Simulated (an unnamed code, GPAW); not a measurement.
## Cutoff, mesh and smearing for 2H-LaBr2 bilayer, AA

Aim: the settings at which the work function of 2H-LaBr2 bilayer, AA stops moving. Where a layer proves gapped, the work function hangs on where the smearing puts the Fermi level, and the band edges take its place.

Program: GPAW 26.7.0 and the unnamed code. Level of theory: unnamed-code plane waves; layer without images along its normal, relaxation of atoms and in-plane cell, with D3(BJ) dispersion, in the first sound run; inputs show where later runs differ. Results are calculated unless marked as measured.

Report form: the programs' logs are mostly left out.

### Step 1. The structure

The cell holds 6 atoms: 4 Br and 2 La. Its edges and angles: a = 4.191 Å, b = 4.191 Å, c = 27.493 Å, α = 90.0°, β = 90.0°, γ = 120.0°. Regions: layer 1: 2H-LaBr2, 3 atoms (2 Br and 1 La); layer 2: 2H-LaBr2, 3 atoms (2 Br and 1 La). Vacuum lies along c.

### Step 2. Relaxing the atoms

The atoms are relaxed first, since the surface dipole, and with it the work function, follows the positions of the outer layers.

input.yaml

```yaml
crystal:
  lattice:
    - [4.191132, 0.0, 0.0]
    - [-2.095566, 3.6296267826, 0.0]
    - [0.0, 0.0, 27.4932130669]
  atoms:
    - { symbol: Br, position: [0.3333333333, 0.6666666667, 0.2909809043] }
    - { symbol: La, position: [0.0, 0.0, 0.3663923617], spin: 1.0 }
    - { symbol: Br, position: [0.3333333333, 0.6666666667, 0.4418038192] }
    - { symbol: Br, position: [0.3333333333, 0.6666666667, 0.5581961808] }
    - { symbol: La, position: [0.0, 0.0, 0.6336076383], spin: -1.0 }
    - { symbol: Br, position: [0.3333333333, 0.6666666667, 0.7090190957] }
  periodic: [true, true, false]
magnetization:
  spin_polarized: true
kpoints:
  mp_grid: { grid: [9, 9, 1] }
hamiltonian:
  xc: pbe
  dispersion: d3bj
scf:
  occupations: { method: fermi_dirac, width: 0.05 }
relax:
  f_tol: 0.01
  max_steps: 90
  cell: {}
```

Run with:

```console
dft run input.yaml --threads 4 --pin off --max-ram 8192MiB --backend cpu --events-out ev --progress --plain --runs-dir out
```

Wall time 81 s (4 threads of Intel Xeon Platinum 8488C (Sapphire Rapids), shared host); peak memory 1.4 GiB; 5.1 min of CPU time.

Relaxation path:

| step | energy less that of the first step (eV) | largest force component (eV/Å) | volume (Å³) |
| --- | --- | --- | --- |
| 1 | 0.0000 | 1.2651 | 711.73 |
| 2 | -0.4456 | 0.1557 | 694.88 |
| 3 | -0.4724 | 0.0699 | 679.23 |
| 4 | -0.4774 | 0.0212 | 672.41 |
| 5 | -0.4780 | 0.0080 | 673.92 |
| 6* | -0.4774 | 0.0080 | 673.92 |

Relaxation steps marked * repeat the geometry before them on a plane-wave basis chosen anew for their cell, so energy and pressure can jump there.

Forces are held to the 6 operations that the run works with; a distortion that breaks them can't arise in this run.

| cell as run | before | after | change |
| --- | --- | --- | --- |
| a (Å) | 4.191 | 4.078 | -2.7 % |
| b (Å) | 4.191 | 4.078 | -2.7 % |

The atoms that moved most (Å, along periodic axes as changes of fractional coordinates times the final cell, across vacuum about the mean position):

| atom | dx | dy | dz | length |
| --- | --- | --- | --- | --- |
| Br4 | 0.000 | 0.000 | 0.253 | 0.253 |
| Br3 | 0.000 | 0.000 | -0.253 | 0.253 |
| La2 | 0.000 | 0.000 | -0.106 | 0.106 |
| La5 | 0.000 | 0.000 | 0.106 | 0.106 |
| Br6 | 0.000 | 0.000 | -0.035 | 0.035 |
| Br1 | 0.000 | 0.000 | 0.035 | 0.035 |

Final coordinates:

```xyz
6
Lattice="4.0783 0.0000 0.0000 -2.0392 3.5319 0.0000 0.0000 0.0000 46.7864" Properties=species:S:1:pos:R:3
Br    0.0000    2.3546    8.0354
La    0.0000    0.0000    9.9677
Br    0.0000    2.3546   11.8932
Br    0.0000    2.3546   15.6000
La    0.0000    0.0000   17.5255
Br    0.0000    2.3546   19.4578
```

This step gave:

* free energy: -23645.1179 eV
* gap by band count: 0.5708 eV
* absolute magnetization: 2.024 μB
* site moments: 0.01585, 0.3532, 0.01624, -0.01624, -0.3532, -0.01585 μB
* symmetry operations: 6

Site moment by atom:

| atom | site moment (μB) |
| --- | --- |
| Br1 | 0.016 |
| La2 | 0.353 |
| Br3 | 0.016 |
| Br4 | -0.016 |
| La5 | -0.353 |
| Br6 | -0.016 |

The relaxation lowered the energy of the cell by 0.477 eV.

### Step 3. The slab's potential

The work function is the vacuum plateau of the electrostatic potential less the Fermi level; a dipole layer lets the two faces have plateaus of their own.

This step: GPAW, PAW setups; slab in vacuum (GPAW 26.7.0).

The cell differs from the one that the last finished run ended in (c 46.786 → 27.422 Å).

run.py

```python
import json
import numpy as np
from ase import Atoms
from gpaw import GPAW, PW

slab = Atoms(
    ['Br', 'La', 'Br', 'Br', 'La', 'Br'],
    positions=[
        [0.00000, 2.35461, 8.00000],
        [0.00000, -0.00000, 9.93229],
        [0.00000, 2.35461, 11.85779],
        [0.00000, 2.35461, 15.56459],
        [0.00000, -0.00000, 17.49008],
        [0.00000, 2.35461, 19.42237]],
    cell=[[4.07831, -0.0, -0.0], [-2.03915, 3.53192, -0.0], [-0.0, -0.0, 27.4224]],
    pbc=[True, True, False],
    magmoms=[0.0, 1.0, 0.0, 0.0, -1.0, 0.0])

slab.calc = GPAW(mode=PW(400), xc='PBE', kpts={'size': (9, 9, 1), 'gamma': True},
                 occupations={'name': 'fermi-dirac', 'width': 0.05}, nbands='140%',
                 convergence={'density': 1e-05}, maxiter=200,
                 poissonsolver={'dipolelayer': 'xy'},
                 symmetry={'tolerance': 1e-3}, txt='slab.txt')
result = {}
energy = slab.get_potential_energy()
fermi = slab.calc.get_fermi_level()
v = slab.calc.get_electrostatic_potential().mean((0, 1)) - fermi
n = slab.calc.get_pseudo_density().mean((0, 1))
L = slab.cell[2, 2]
z = np.arange(len(v)) * L / len(v)
low, high = slab.positions[:, 2].min(), slab.positions[:, 2].max()
below, above = np.interp([low - 5.8, high + 5.8], z, v)
slopes = [np.interp(x, z, np.gradient(v, z)) for x in (low - 5.8, high + 5.8)]
eps = np.array([[slab.calc.get_eigenvalues(k, s) for k in range(len(slab.calc.get_ibz_k_points()))]
                for s in range(slab.calc.get_number_of_spins())]) - fermi
top, bottom = eps[eps < 0].max(), eps[eps > 0].min()
dipole = slab.get_dipole_moment()[2]
print(f'energy {energy:.4f} eV, Fermi level {fermi:.4f} eV, dipole {dipole:.5f} e A')
print(f'potential 5.8 A off the faces, from the Fermi level: lower {below:.4f} eV, upper {above:.4f} eV')
print(f'slope of the potential there: lower {slopes[0]:.5f}, upper {slopes[1]:.5f} eV/A')
print(f'nearest levels on the mesh: {top:.4f} and {bottom:.4f} eV')
print('magnetic moment', round(slab.get_magnetic_moment(), 3))
result.update(energy=energy, fermi=fermi, dipole=dipole, below=below, above=above, slopes=slopes, edges=[top, bottom],
              z=z.tolist(), v=v.tolist(), n=n.tolist(), positions=slab.positions.tolist(),
              forces=slab.get_forces(apply_constraint=False).tolist(), moments=slab.get_magnetic_moments().tolist())
json.dump(result, open('result.json', 'w'))
```

Run with:

```console
OMP_NUM_THREADS=1 OPENBLAS_NUM_THREADS=1 python run.py
```

This step gave:

| Quantity | Value |
| --- | --- |
| dipole along the normal | -1.39e-4 e·Å |
| levels nearest the Fermi level on the mesh | -0.2351, 0.3252 eV from the Fermi level |
| upper work function | 3.895 eV |
| lower work function | 3.895 eV |
| site moments | 0.005550, 0.2362, 0.005772, -0.005772, -0.2362, -0.005547 μB |
| upper ionisation energy | 4.130 eV |
| sum of the site moments | 0 μB |

The electrostatic potential energy of an electron (without an applied field's), less the Fermi level, planar mean oscillates, so the rows of the table below give means over windows of 2.46 Å about each position, cut where the curve ends. Its maxima inside the range that stand out by 2 % of the span (Å: eV): 8.8: -3.22, 11.0: -3.28, 13.7: 3.63, 16.4: -3.28, 18.6: -3.22. Its minima: 8.0: -11.4, 10.0: -24.5, 11.9: -11.4, 15.5: -11.4, 17.5: -24.5, 19.4: -11.4.

Electrostatic potential energy of an electron (without an applied field's), less the Fermi level, planar mean against z; means over each step:

| z (Å) | electrostatic potential energy of an electron (without an applied field's), less the Fermi level, planar mean (eV) |
| --- | --- |
| 1.23 | 3.90 |
| 3.69 | 3.89 |
| 6.15 | 3.20 |
| 8.61 | -8.70 |
| 11.07 | -10.3 |
| 13.53 | 2.27 |
| 15.99 | -7.17 |
| 18.45 | -11.4 |
| 20.91 | 1.94 |
| 23.37 | 3.89 |
| 25.83 | 3.90 |

The pseudo valence density, planar mean oscillates, so the rows of the table below give means over windows of 1 Å about each position, cut where the curve ends. Its maxima inside the range that stand out by 2 % of the span (Å: e/Å³): 7.7: 0.284, 8.4: 0.309, 9.6: 0.415, 10.3: 0.422, 11.6: 0.306, 15.9: 0.306, 17.1: 0.422, 17.8: 0.415, 19.1: 0.309, 19.7: 0.284. Its minima: 7.9: 0.271, 8.8: 0.248, 9.9: 0.367, 10.9: 0.244, 13.7: 0.0118, 16.5: 0.244, 17.6: 0.367, 18.6: 0.248, 19.5: 0.271.

The pseudo valence density, planar mean by z; means over each step:

| z (Å) | pseudo valence density, planar mean (e/Å³) |
| --- | --- |
| 4 | 1.0e-5 |
| 5 | 2.4e-4 |
| 6 | 0.00608 |
| 7 | 0.109 |
| 8 | 0.284 |
| 9 | 0.299 |
| 10 | 0.394 |
| 11 | 0.287 |
| 12 | 0.273 |
| 13 | 0.0814 |
| 14 | 0.0277 |
| 15 | 0.210 |
| 16 | 0.281 |
| 17 | 0.356 |
| 18 | 0.352 |
| 19 | 0.280 |
| 20 | 0.207 |
| 21 | 0.0233 |
| 22 | 9.4e-4 |
| 23 | 3.8e-5 |

Site moment by atom:

| atom | site moment (μB) |
| --- | --- |
| Br1 | 0.006 |
| La2 | 0.236 |
| Br3 | 0.006 |
| Br4 | -0.006 |
| La5 | -0.236 |
| Br6 | -0.006 |

Force by atom:

| atom | x (eV/Å) | y (eV/Å) | z (eV/Å) | size |
| --- | --- | --- | --- | --- |
| Br1 | 0.0000 | 0.0000 | -0.0866 | 0.0866 |
| La2 | 0.0000 | 0.0000 | -0.0406 | 0.0406 |
| Br3 | 0.0000 | 0.0000 | 0.0243 | 0.0243 |
| Br4 | 0.0000 | 0.0000 | -0.0244 | 0.0244 |
| La5 | 0.0000 | 0.0000 | 0.0406 | 0.0406 |
| Br6 | 0.0000 | 0.0000 | 0.0867 | 0.0867 |

The layer is gapped, so the Fermi level lies somewhere inside the gap, set by smearing and numerics, and these work functions are no property of the material; the band edges below the vacuum level are. The potential is flat to 7.0e-6 eV/Å where it is read, so the vacuum is wide enough. The geometry is the other program's minimum (found with a dispersion term); here the largest force on a free atom is 0.087 eV/Å.

### Step 4. Cutoff 200

The cutoff limits how sharply the smooth valence waves can vary, which tells mostly near the atoms.

run.py: that of step 3 with these lines changed.

```diff
@@ -18,3 +18,3 @@
 
-slab.calc = GPAW(mode=PW(400), xc='PBE', kpts={'size': (9, 9, 1), 'gamma': True},
+slab.calc = GPAW(mode=PW(200), xc='PBE', kpts={'size': (9, 9, 1), 'gamma': True},
                  occupations={'name': 'fermi-dirac', 'width': 0.05}, nbands='140%',
```

The run finished. A setting was moved off its sound value on purpose, so it serves as a test and not as the result.

The fault put into the input: a cutoff under that of the base run: the energy of the cell lies 0.60 eV from the base value, and the gap on the mesh is 0.521 eV against 0.560 (ecut = 200).

The two runs compared:

| quantity | this run | sound run | difference |
| --- | --- | --- | --- |
| upper work function (eV) | 3.9133 | 3.8953 | 0.0180 |
| lower work function (eV) | 3.9132 | 3.8953 | 0.0179 |
| upper ionisation energy (eV) | 4.1311 | 4.1304 | 7.0e-4 |
| sum of the site moments (μB) | 4.396e-7 | 1.615e-6 | -1.2e-6 |

### Step 5. Cutoff 300

run.py: that of step 4 with these lines changed.

```diff
@@ -18,3 +18,3 @@
 
-slab.calc = GPAW(mode=PW(200), xc='PBE', kpts={'size': (9, 9, 1), 'gamma': True},
+slab.calc = GPAW(mode=PW(300), xc='PBE', kpts={'size': (9, 9, 1), 'gamma': True},
                  occupations={'name': 'fermi-dirac', 'width': 0.05}, nbands='140%',
```

The run finished. A setting was moved off its sound value on purpose, so it serves as a test and not as the result.

The fault put into the input: a cutoff under that of the base run: the energy of the cell lies 0.030 eV from the base value, and the gap on the mesh is 0.559 eV against 0.560 (ecut = 300).

The two runs compared:

| quantity | this run | sound run | difference |
| --- | --- | --- | --- |
| upper work function (eV) | 3.8951 | 3.8953 | -2.3e-4 |
| lower work function (eV) | 3.8950 | 3.8953 | -2.5e-4 |
| upper ionisation energy (eV) | 4.1296 | 4.1304 | -8.0e-4 |
| sum of the site moments (μB) | 7.597e-7 | 1.615e-6 | -8.6e-7 |

### Step 6. Cutoff 700: ecut = 700

run.py: that of step 5 with these lines changed.

```diff
@@ -18,3 +18,3 @@
 
-slab.calc = GPAW(mode=PW(300), xc='PBE', kpts={'size': (9, 9, 1), 'gamma': True},
+slab.calc = GPAW(mode=PW(700), xc='PBE', kpts={'size': (9, 9, 1), 'gamma': True},
                  occupations={'name': 'fermi-dirac', 'width': 0.05}, nbands='140%',
```

This step gave:

```yaml
levels_nearest_the_fermi_level_on_the_mesh: -0.2355, 0.3258 eV from the Fermi level
site_moments: 0.005519, 0.2368, 0.005738, -0.005739, -0.2368, -0.005515 μB
upper_ionisation_energy: 4.131 eV
```

The electrostatic potential energy of an electron (without an applied field's), less the Fermi level, planar mean oscillates, so the rows of the table below give means over windows of 1 Å about each position, cut where the curve ends. Its maxima inside the range that stand out by 2 % of the span (Å: eV): 8.8: -3.20, 11.1: -3.34, 13.7: 3.63, 16.4: -3.29, 18.5: -3.34. Its minima: 8.1: -11.3, 10.0: -24.5, 11.8: -11.5, 15.5: -11.2, 17.5: -24.5, 19.4: -11.4.

Table of electrostatic potential energy of an electron (without an applied field's), less the Fermi level, planar mean by z; means over each step:

| z (Å) | electrostatic potential energy of an electron (without an applied field's), less the Fermi level, planar mean (eV) |
| --- | --- |
| 0 | 3.90 |
| 1 | 3.90 |
| 2 | 3.90 |
| 3 | 3.90 |
| 4 | 3.90 |
| 5 | 3.89 |
| 6 | 3.79 |
| 7 | 1.55 |
| 8 | -8.53 |
| 9 | -6.02 |
| 10 | -19.3 |
| 11 | -5.24 |
| 12 | -7.95 |
| 13 | 2.29 |
| 14 | 3.38 |
| 15 | -3.19 |
| 16 | -6.94 |
| 17 | -13.4 |
| 18 | -13.0 |
| 19 | -6.98 |
| 20 | -2.97 |
| 21 | 3.51 |
| 22 | 3.88 |
| 23 | 3.89 |
| 24 | 3.90 |
| 25 | 3.90 |
| 26 | 3.90 |
| 27 | 3.90 |

The pseudo valence density, planar mean oscillates, so the rows of the table below give means over windows of 1 Å about each position, cut where the curve ends. Its maxima inside the range that stand out by 2 % of the span (Å: e/Å³): 7.7: 0.284, 8.3: 0.308, 9.6: 0.417, 10.3: 0.422, 11.4: 0.308, 12.1: 0.281, 15.3: 0.281, 16.0: 0.308, 17.1: 0.422, 17.8: 0.417, 19.1: 0.308, 19.8: 0.284. Its minima: 8.0: 0.271, 8.8: 0.244, 10.0: 0.362, 10.9: 0.243, 11.9: 0.271, 13.7: 0.0118, 15.5: 0.271, 16.5: 0.243, 17.5: 0.362, 18.6: 0.244, 19.4: 0.271.

The pseudo valence density, planar mean by z; means over each step:

z (Å), pseudo valence density, planar mean (e/Å³) and a bar:
```
        4      0.000 
        5      0.000 
        6      0.006 
        7      0.109 ########
        8      0.284 ######################
        9      0.297 #######################
       10      0.394 ##############################
       11      0.287 ######################
       12      0.274 #####################
       13      0.080 ######
       14      0.027 ##
       15      0.211 ################
       16      0.281 #####################
       17      0.356 ###########################
       18      0.352 ###########################
       19      0.280 #####################
       20      0.208 ################
       21      0.023 ##
       22      0.001 
       23      0.000
```

Force by atom:

| atom | x (eV/Å) | y (eV/Å) | z (eV/Å) | size |
| --- | --- | --- | --- | --- |
| Br1 | 0.0000 | 0.0000 | -0.0862 | 0.0862 |
| La2 | 0.0000 | 0.0000 | -0.0406 | 0.0406 |
| Br3 | 0.0000 | 0.0000 | 0.0239 | 0.0239 |
| Br4 | 0.0000 | 0.0000 | -0.0239 | 0.0239 |
| La5 | 0.0000 | 0.0000 | 0.0405 | 0.0405 |
| Br6 | 0.0000 | 0.0000 | 0.0863 | 0.0863 |

The highest filled level lies 0.236 eV under the Fermi level, so the ionisation energy from the upper face is 3.895 + 0.236 = 4.131 eV, against 4.130 eV in the base run.

### Step 7. K mesh 3×3

The mesh in the plane samples the bands: a metal's Fermi level needs it dense, and band edges must lie on it.

run.py: that of step 6 with these lines changed.

```diff
@@ -18,3 +18,3 @@
 
-slab.calc = GPAW(mode=PW(700), xc='PBE', kpts={'size': (9, 9, 1), 'gamma': True},
+slab.calc = GPAW(mode=PW(400), xc='PBE', kpts={'size': (3, 3, 1), 'gamma': True},
                  occupations={'name': 'fermi-dirac', 'width': 0.05}, nbands='140%',
```

The run finished with changed settings (kpts = [3, 3]); it serves as a test.

Side by side:

| quantity | this run | sound run | difference |
| --- | --- | --- | --- |
| upper work function (eV) | 3.8795 | 3.8953 | -0.0158 |
| lower work function (eV) | 3.8795 | 3.8953 | -0.0158 |
| upper ionisation energy (eV) | 4.1418 | 4.1304 | 0.0113 |
| sum of the site moments (μB) | -9.331e-7 | 1.615e-6 | -2.5e-6 |

### Step 8. K mesh 5×5

run.py: that of step 7 with these lines changed.

```diff
@@ -18,3 +18,3 @@
 
-slab.calc = GPAW(mode=PW(400), xc='PBE', kpts={'size': (3, 3, 1), 'gamma': True},
+slab.calc = GPAW(mode=PW(400), xc='PBE', kpts={'size': (5, 5, 1), 'gamma': True},
                  occupations={'name': 'fermi-dirac', 'width': 0.05}, nbands='140%',
```

The run finished with changed settings (kpts = [5, 5]); it serves as a test.

Side by side:

| quantity | this run | sound run | difference |
| --- | --- | --- | --- |
| upper work function (eV) | 3.9374 | 3.8953 | 0.0422 |
| lower work function (eV) | 3.9375 | 3.8953 | 0.0422 |
| upper ionisation energy (eV) | 4.2844 | 4.1304 | 0.154 |
| sum of the site moments (μB) | -1.466e-7 | 1.615e-6 | -1.8e-6 |

The two runs differ clearly in the upper ionisation energy: 4.28 eV against 4.13 eV.

### Step 9. K mesh 14×14: kpts = [14, 14]

run.py: that of step 8 with these lines changed.

```diff
@@ -18,3 +18,3 @@
 
-slab.calc = GPAW(mode=PW(400), xc='PBE', kpts={'size': (5, 5, 1), 'gamma': True},
+slab.calc = GPAW(mode=PW(400), xc='PBE', kpts={'size': (14, 14, 1), 'gamma': True},
                  occupations={'name': 'fermi-dirac', 'width': 0.05}, nbands='140%',
```

This step gave:

| Property | Result |
| --- | --- |
| dipole along the normal | -1.38e-4 e·Å |
| levels nearest the Fermi level on the mesh | -0.2607, 0.3308 eV from the Fermi level |
| upper work function | 3.901 eV |
| lower work function | 3.901 eV |
| site moments | 0.005548, 0.2363, 0.005769, -0.005770, -0.2363, -0.005544 μB |
| upper ionisation energy | 4.162 eV |

The highest filled level lies 0.261 eV under the Fermi level, so the ionisation energy from the upper face is 3.901 + 0.261 = 4.162 eV, against 4.130 eV in the base run.

(Part 1 of 2 ends here.)

[Logs are printed without paths, hosts, clocks, repeated set-up lines and the standing remarks that a program may print on its own settings, such as how far it seeks lower states.]

[Hosts, paths, dates, database ids (printed as entryN), source tags and the programs' standing remarks are cut or masked in the printed files.]
